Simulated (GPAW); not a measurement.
**Graphene monolayer: work function by functional and basis**

How far do functional and basis move the work function of graphene monolayer?

Program: GPAW 26.7.0. Level of theory: GPAW, PAW setups; layer in a repeated cell with vacuum, relaxation of atoms and in-plane cell, in the first sound run; inputs show where later runs differ. Results are calculated unless marked as measured.

Most raw output is cut from this account.

**1. The structure**

The cell holds 2 atoms: 2 C. Its edges and angles: a = 2.467 Å, b = 2.467 Å, c = 18.000 Å, α = 90.0°, β = 90.0°, γ = 120.0°. Vacuum lies along c.

Coordinates:

```
C
1.0
     2.46700    0.00000    0.00000
    -1.23350    2.13648    0.00000
     0.00000    0.00000   18.00000
C
2
Cartesian
  1.2335 0.7122 9.0000
  0.0000 1.4243 9.0000
```

**2. Relaxation**

The atoms are relaxed first, since the surface dipole, and with it the work function, follows the positions of the outer layers.

File run.py:

```python
import json
import numpy as np
from ase import Atoms
from ase.filters import FrechetCellFilter
from ase.optimize import BFGS
from gpaw import GPAW, PW

slab = Atoms(
    ['C', 'C'],
    positions=[
        [1.23350, 0.71216, 9.00000],
        [-0.00000, 1.42432, 9.00000]],
    cell=[[2.467, 0.0, 0.0], [-1.2335, 2.13648, 0.0], [0.0, 0.0, 18.0]],
    pbc=[True, True, True])

slab.calc = GPAW(mode=PW(600), xc='PBE', kpts={'size': (15, 15, 1), 'gamma': True},
                 occupations={'name': 'fermi-dirac', 'width': 0.05}, nbands='160%',
                 convergence={'density': 1e-05}, maxiter=200,
                 symmetry={'tolerance': 1e-3}, txt='slab.txt')
result = {}
# The in-plane cell is free; stress needs a cell that repeats along all three vectors
path = []
opt = BFGS(FrechetCellFilter(slab, mask=[1, 1, 0, 0, 0, 1]), maxstep=0.2)
opt.attach(lambda: path.append((slab.get_potential_energy(), slab.positions.tolist(), slab.get_forces().tolist())))
result['relaxed'] = bool(opt.run(fmax=0.02, steps=45))
result['path'] = path
result['cell'] = slab.cell.tolist()
print('in-plane lattice', slab.cell.cellpar().round(4)[[0, 1, 5]])
energy = slab.get_potential_energy()
fermi = slab.calc.get_fermi_level()
v = slab.calc.get_electrostatic_potential().mean((0, 1)) - fermi
n = slab.calc.get_pseudo_density().mean((0, 1))
L = slab.cell[2, 2]
z = np.arange(len(v)) * L / len(v)
low, high = slab.positions[:, 2].min(), slab.positions[:, 2].max()
below, above = np.interp([low - 6.8, high + 6.8], z, v)
slopes = [np.interp(x, z, np.gradient(v, z)) for x in (low - 6.8, high + 6.8)]
eps = np.array([[slab.calc.get_eigenvalues(k, s) for k in range(len(slab.calc.get_ibz_k_points()))]
                for s in range(slab.calc.get_number_of_spins())]) - fermi
top, bottom = eps[eps < 0].max(), eps[eps > 0].min()
dipole = slab.get_dipole_moment()[2]
print(f'energy {energy:.4f} eV, Fermi level {fermi:.4f} eV, dipole {dipole:.5f} e A')
print(f'potential 6.8 A off the faces, from the Fermi level: lower {below:.4f} eV, upper {above:.4f} eV')
print(f'slope of the potential there: lower {slopes[0]:.5f}, upper {slopes[1]:.5f} eV/A')
print(f'nearest levels on the mesh: {top:.4f} and {bottom:.4f} eV')
print('magnetic moment', round(slab.get_magnetic_moment(), 3))
result.update(energy=energy, fermi=fermi, dipole=dipole, below=below, above=above, slopes=slopes, edges=[top, bottom],
              z=z.tolist(), v=v.tolist(), n=n.tolist(), positions=slab.positions.tolist(),
              forces=slab.get_forces(apply_constraint=False).tolist(), moments=slab.get_magnetic_moments().tolist())
json.dump(result, open('result.json', 'w'))
```

On the command line:

```
OMP_NUM_THREADS=1 OPENBLAS_NUM_THREADS=1 python run.py
```

It took 14 s on 1 thread of Arm Neoverse V2, shared host; peak memory 0.18 GiB.

This step gave:

```
dipole along the normal                    : 8.46e-6 e·Å
levels nearest the Fermi level on the mesh : -2.13e-5, 2.13e-5 eV from the Fermi level
```

Table of electrostatic potential energy of an electron (without an applied field's), less the Fermi level, planar mean by z:

| z (Å) | electrostatic potential energy of an electron (without an applied field's), less the Fermi level, planar mean (eV) |
| --- | --- |
| 0 | 4.25 |
| 1 | 4.25 |
| 2 | 4.25 |
| 3 | 4.25 |
| 4 | 4.25 |
| 5 | 4.25 |
| 6 | 4.25 |
| 7 | 4.18 |
| 8 | 1.85 |
| 9 | -35.7 |
| 10 | 1.85 |
| 11 | 4.18 |
| 12 | 4.25 |
| 13 | 4.25 |
| 14 | 4.25 |
| 15 | 4.25 |
| 16 | 4.25 |
| 17 | 4.25 |

Pseudo valence density, planar mean against z:

z (Å), pseudo valence density, planar mean (e/Å³) and a bar:
```
      5.5       0.00 
      6.0       0.00 
      6.5       0.00 
      7.0       0.01 
      7.5       0.03 #
      8.0       0.16 ####
      8.5       0.70 #################
      9.0       1.24 ##############################
      9.5       0.70 #################
     10.0       0.16 ####
     10.5       0.03 #
     11.0       0.01 
     11.5       0.00 
     12.0       0.00 
     12.5       0.00
```

The atoms hardly moved: the energy changed by under 0.1 meV. The largest force left on a free atom is 5.9e-17 eV/Å.

**3. The slab's potential**

With the geometry fixed, the planar mean of the potential gives the vacuum level on each side.

This step: GPAW, PAW setups; slab in vacuum (GPAW 26.7.0).

Changes to run.py since step 2:

```diff
@@ -3,4 +3,2 @@
 from ase import Atoms
-from ase.filters import FrechetCellFilter
-from ase.optimize import BFGS
 from gpaw import GPAW, PW
@@ -10,20 +8,13 @@
     positions=[
-        [1.23350, 0.71216, 9.00000],
-        [-0.00000, 1.42432, 9.00000]],
-    cell=[[2.467, 0.0, 0.0], [-1.2335, 2.13648, 0.0], [0.0, 0.0, 18.0]],
-    pbc=[True, True, True])
+        [1.23369, 0.71227, 9.00000],
+        [0.00000, 1.42454, 9.00000]],
+    cell=[[2.46738, -0.0, 0.0], [-1.23369, 2.13681, 0.0], [0.0, 0.0, 18.0]],
+    pbc=[True, True, False])
 
-slab.calc = GPAW(mode=PW(600), xc='PBE', kpts={'size': (15, 15, 1), 'gamma': True},
+slab.calc = GPAW(mode=PW(500), xc='PBE', kpts={'size': (15, 15, 1), 'gamma': True},
                  occupations={'name': 'fermi-dirac', 'width': 0.05}, nbands='160%',
                  convergence={'density': 1e-05}, maxiter=200,
+                 poissonsolver={'dipolelayer': 'xy'},
                  symmetry={'tolerance': 1e-3}, txt='slab.txt')
 result = {}
-# The in-plane cell is free; stress needs a cell that repeats along all three vectors
-path = []
-opt = BFGS(FrechetCellFilter(slab, mask=[1, 1, 0, 0, 0, 1]), maxstep=0.2)
-opt.attach(lambda: path.append((slab.get_potential_energy(), slab.positions.tolist(), slab.get_forces().tolist())))
-result['relaxed'] = bool(opt.run(fmax=0.02, steps=45))
-result['path'] = path
-result['cell'] = slab.cell.tolist()
-print('in-plane lattice', slab.cell.cellpar().round(4)[[0, 1, 5]])
 energy = slab.get_potential_energy()
```

Wall time 7 s (1 thread); peak memory 0.15 GiB.

This step gave:

```
dipole along the normal                    : 8.41e-6 e·Å
levels nearest the Fermi level on the mesh : -1.80e-5, 1.80e-5 eV from the Fermi level
upper work function                        : 4.251 eV
lower work function                        : 4.251 eV
```

Electrostatic potential energy of an electron (without an applied field's), less the Fermi level, planar mean against z:

z (Å), electrostatic potential energy of an electron (without an applied field's), less the Fermi level, planar mean (eV) and a bar from the least value:
```
      0.0        4.3 ##############################
      0.5        4.3 ##############################
      1.0        4.3 ##############################
      1.5        4.3 ##############################
      2.0        4.3 ##############################
      2.5        4.3 ##############################
      3.0        4.3 ##############################
      3.5        4.3 ##############################
      4.0        4.3 ##############################
      4.5        4.3 ##############################
      5.0        4.3 ##############################
      5.5        4.3 ##############################
      6.0        4.2 ##############################
      6.5        4.2 ##############################
      7.0        4.2 ##############################
      7.5        3.8 ##############################
      8.0        1.9 ############################
      8.5       -8.8 ####################
      9.0      -35.7 
      9.5       -8.8 ####################
     10.0        1.9 ############################
     10.5        3.8 ##############################
     11.0        4.2 ##############################
     11.5        4.2 ##############################
     12.0        4.2 ##############################
     12.5        4.3 ##############################
     13.0        4.3 ##############################
     13.5        4.3 ##############################
     14.0        4.3 ##############################
     14.5        4.3 ##############################
     15.0        4.3 ##############################
     15.5        4.3 ##############################
     16.0        4.3 ##############################
     16.5        4.3 ##############################
     17.0        4.3 ##############################
     17.5        4.3 ##############################
```

The pseudo valence density, planar mean by z:

| z (Å) | pseudo valence density, planar mean (e/Å³) |
| --- | --- |
| 5.5 | 2.6e-5 |
| 6.0 | 1.5e-4 |
| 6.5 | 9.0e-4 |
| 7.0 | 0.00517 |
| 7.5 | 0.0280 |
| 8.0 | 0.162 |
| 8.5 | 0.698 |
| 9.0 | 1.27 |
| 9.5 | 0.698 |
| 10.0 | 0.162 |
| 10.5 | 0.0280 |
| 11.0 | 0.00517 |
| 11.5 | 9.0e-4 |
| 12.0 | 1.5e-4 |
| 12.5 | 2.6e-5 |

The potential is flat to 5.8e-5 eV/Å where it is read, so the vacuum is wide enough.

**4. Self-consistent run: xc = "RPBE"**

The same geometry under RPBE, to see how far the functional moves the levels against the vacuum.

Changes to run.py since step 3:

```diff
@@ -13,3 +13,3 @@
 
-slab.calc = GPAW(mode=PW(500), xc='PBE', kpts={'size': (15, 15, 1), 'gamma': True},
+slab.calc = GPAW(mode=PW(500), xc='RPBE', kpts={'size': (15, 15, 1), 'gamma': True},
                  occupations={'name': 'fermi-dirac', 'width': 0.05}, nbands='160%',
```

Run time: 7 s. Hardware: 1 thread; peak memory 0.15 GiB.

Numbers from this step:

```yaml
dipole_along_the_normal: 8.30e-6 e·Å
levels_nearest_the_fermi_level_on_the_mesh: -1.87e-5, 1.87e-5 eV from the Fermi level
upper_work_function: 4.129 eV
lower_work_function: 4.129 eV
```

Electrostatic potential energy of an electron (without an applied field's), less the Fermi level, planar mean against z:

| z (Å) | electrostatic potential energy of an electron (without an applied field's), less the Fermi level, planar mean (eV) |
| --- | --- |
| 0.0 | 4.13 |
| 0.5 | 4.13 |
| 1.0 | 4.13 |
| 1.5 | 4.13 |
| 2.0 | 4.13 |
| 2.5 | 4.13 |
| 3.0 | 4.13 |
| 3.5 | 4.13 |
| 4.0 | 4.13 |
| 4.5 | 4.13 |
| 5.0 | 4.13 |
| 5.5 | 4.13 |
| 6.0 | 4.13 |
| 6.5 | 4.12 |
| 7.0 | 4.05 |
| 7.5 | 3.71 |
| 8.0 | 1.75 |
| 8.5 | -8.87 |
| 9.0 | -35.8 |
| 9.5 | -8.87 |
| 10.0 | 1.75 |
| 10.5 | 3.71 |
| 11.0 | 4.05 |
| 11.5 | 4.12 |
| 12.0 | 4.13 |
| 12.5 | 4.13 |
| 13.0 | 4.13 |
| 13.5 | 4.13 |
| 14.0 | 4.13 |
| 14.5 | 4.13 |
| 15.0 | 4.13 |
| 15.5 | 4.13 |
| 16.0 | 4.13 |
| 16.5 | 4.13 |
| 17.0 | 4.13 |
| 17.5 | 4.13 |

Table of pseudo valence density, planar mean by z:

| z (Å) | pseudo valence density, planar mean (e/Å³) |
| --- | --- |
| 5.5 | 2.7e-5 |
| 6.0 | 1.6e-4 |
| 6.5 | 9.3e-4 |
| 7.0 | 0.00514 |
| 7.5 | 0.0275 |
| 8.0 | 0.162 |
| 8.5 | 0.700 |
| 9.0 | 1.26 |
| 9.5 | 0.700 |
| 10.0 | 0.162 |
| 10.5 | 0.0275 |
| 11.0 | 0.00514 |
| 11.5 | 9.3e-4 |
| 12.0 | 1.6e-4 |
| 12.5 | 2.7e-5 |

The upper face's work function is 4.129 eV, against 4.251 eV in the first plane-wave PBE run at this geometry.

**5. Self-consistent run: xc = "vdW-DF2"**

The same geometry under vdW-DF2, to see how far the functional moves the levels against the vacuum (the van der Waals functionals take revPBE setups).

Changes to run.py since step 4:

```diff
@@ -13,3 +13,3 @@
 
-slab.calc = GPAW(mode=PW(500), xc='RPBE', kpts={'size': (15, 15, 1), 'gamma': True},
+slab.calc = GPAW(mode=PW(500), xc='vdW-DF2', kpts={'size': (15, 15, 1), 'gamma': True},
                  occupations={'name': 'fermi-dirac', 'width': 0.05}, nbands='160%',
```

Wall time 39 s (1 thread); peak memory 0.26 GiB.

Numbers from this step:

```
dipole along the normal                    : 8.34e-6 e·Å
levels nearest the Fermi level on the mesh : -2.30e-5, 2.59e-5 eV from the Fermi level
upper work function                        : 4.444 eV
lower work function                        : 4.444 eV
```

Table of electrostatic potential energy of an electron (without an applied field's), less the Fermi level, planar mean by z:

z (Å), electrostatic potential energy of an electron (without an applied field's), less the Fermi level, planar mean (eV) and a bar from the least value:
```
      0.0        4.4 ##############################
      0.5        4.4 ##############################
      1.0        4.4 ##############################
      1.5        4.4 ##############################
      2.0        4.4 ##############################
      2.5        4.4 ##############################
      3.0        4.4 ##############################
      3.5        4.4 ##############################
      4.0        4.4 ##############################
      4.5        4.4 ##############################
      5.0        4.4 ##############################
      5.5        4.4 ##############################
      6.0        4.4 ##############################
      6.5        4.4 ##############################
      7.0        4.4 ##############################
      7.5        4.0 ##############################
      8.0        1.9 ############################
      8.5       -8.7 ####################
      9.0      -35.4 
      9.5       -8.7 ####################
     10.0        1.9 ############################
     10.5        4.0 ##############################
     11.0        4.4 ##############################
     11.5        4.4 ##############################
     12.0        4.4 ##############################
     12.5        4.4 ##############################
     13.0        4.4 ##############################
     13.5        4.4 ##############################
     14.0        4.4 ##############################
     14.5        4.4 ##############################
     15.0        4.4 ##############################
     15.5        4.4 ##############################
     16.0        4.4 ##############################
     16.5        4.4 ##############################
     17.0        4.4 ##############################
     17.5        4.4 ##############################
```

The upper face's work function is 4.444 eV, against 4.251 eV in the first plane-wave PBE run at this geometry.

**6. OptPBE vdW: xc = "optPBE-vdW"**

The same geometry under optPBE-vdW, to see how far the functional moves the levels against the vacuum (the van der Waals functionals take revPBE setups).

Changes to run.py since step 5:

```diff
@@ -13,3 +13,3 @@
 
-slab.calc = GPAW(mode=PW(500), xc='vdW-DF2', kpts={'size': (15, 15, 1), 'gamma': True},
+slab.calc = GPAW(mode=PW(500), xc='optPBE-vdW', kpts={'size': (15, 15, 1), 'gamma': True},
                  occupations={'name': 'fermi-dirac', 'width': 0.05}, nbands='160%',
```

The job ended after 12 s (1 thread; peak memory 0.26 GiB).

This step gave:

```
dipole along the normal                    : 8.33e-6 e·Å
levels nearest the Fermi level on the mesh : -1.20e-5, 1.20e-5 eV from the Fermi level
upper work function                        : 4.384 eV
lower work function                        : 4.384 eV
```

Table of electrostatic potential energy of an electron (without an applied field's), less the Fermi level, planar mean by z:

| z (Å) | electrostatic potential energy of an electron (without an applied field's), less the Fermi level, planar mean (eV) |
| --- | --- |
| 0.0 | 4.38 |
| 0.5 | 4.38 |
| 1.0 | 4.38 |
| 1.5 | 4.38 |
| 2.0 | 4.38 |
| 2.5 | 4.38 |
| 3.0 | 4.38 |
| 3.5 | 4.38 |
| 4.0 | 4.38 |
| 4.5 | 4.38 |
| 5.0 | 4.38 |
| 5.5 | 4.38 |
| 6.0 | 4.38 |
| 6.5 | 4.37 |
| 7.0 | 4.30 |
| 7.5 | 3.93 |
| 8.0 | 1.90 |
| 8.5 | -8.75 |
| 9.0 | -35.6 |
| 9.5 | -8.75 |
| 10.0 | 1.90 |
| 10.5 | 3.93 |
| 11.0 | 4.30 |
| 11.5 | 4.37 |
| 12.0 | 4.38 |
| 12.5 | 4.38 |
| 13.0 | 4.38 |
| 13.5 | 4.38 |
| 14.0 | 4.38 |
| 14.5 | 4.38 |
| 15.0 | 4.38 |
| 15.5 | 4.38 |
| 16.0 | 4.38 |
| 16.5 | 4.38 |
| 17.0 | 4.38 |
| 17.5 | 4.38 |

The upper face's work function is 4.384 eV, against 4.251 eV in the first plane-wave PBE run at this geometry.

**7. Self-consistent run: xc = "revPBE"**

The same geometry under revPBE, to see how far the functional moves the levels against the vacuum.

Changes to run.py since step 6:

```diff
@@ -13,3 +13,3 @@
 
-slab.calc = GPAW(mode=PW(500), xc='optPBE-vdW', kpts={'size': (15, 15, 1), 'gamma': True},
+slab.calc = GPAW(mode=PW(500), xc='revPBE', kpts={'size': (15, 15, 1), 'gamma': True},
                  occupations={'name': 'fermi-dirac', 'width': 0.05}, nbands='160%',
```

The job ended after 7 s (1 thread; peak memory 0.15 GiB).

Numbers from this step:

| Item | Value |
| --- | --- |
| dipole along the normal | 8.32e-6 e·Å |
| levels nearest the Fermi level on the mesh | -1.85e-5, 1.85e-5 eV from the Fermi level |
| upper work function | 4.141 eV |
| lower work function | 4.141 eV |

The upper face's work function is 4.141 eV, against 4.251 eV in the first plane-wave PBE run at this geometry.

**8. Self-consistent run: xc = "LDA"**

The same geometry under LDA, to see how far the functional moves the levels against the vacuum.

Changes to run.py since step 7:

```diff
@@ -13,3 +13,3 @@
 
-slab.calc = GPAW(mode=PW(500), xc='revPBE', kpts={'size': (15, 15, 1), 'gamma': True},
+slab.calc = GPAW(mode=PW(500), xc='LDA', kpts={'size': (15, 15, 1), 'gamma': True},
                  occupations={'name': 'fermi-dirac', 'width': 0.05}, nbands='160%',
```

Wall time 6.6 s (1 thread); peak memory 0.15 GiB.

This step gave:

| Quantity | Value |
| --- | --- |
| dipole along the normal | 9.02e-6 e·Å |
| levels nearest the Fermi level on the mesh | -1.38e-5, 1.38e-5 eV from the Fermi level |
| upper work function | 4.559 eV |
| lower work function | 4.559 eV |

The upper face's work function is 4.559 eV, against 4.251 eV in the first plane-wave PBE run at this geometry.

(Part 1 of 2 ends here.)

[Logs are printed without paths, hosts, clocks, repeated set-up lines and the standing remarks that a program may print on its own settings, such as how far it seeks lower states.]

[Hosts, paths, dates, database ids (printed as entryN), source tags and the programs' standing remarks are cut or masked in the printed files.]
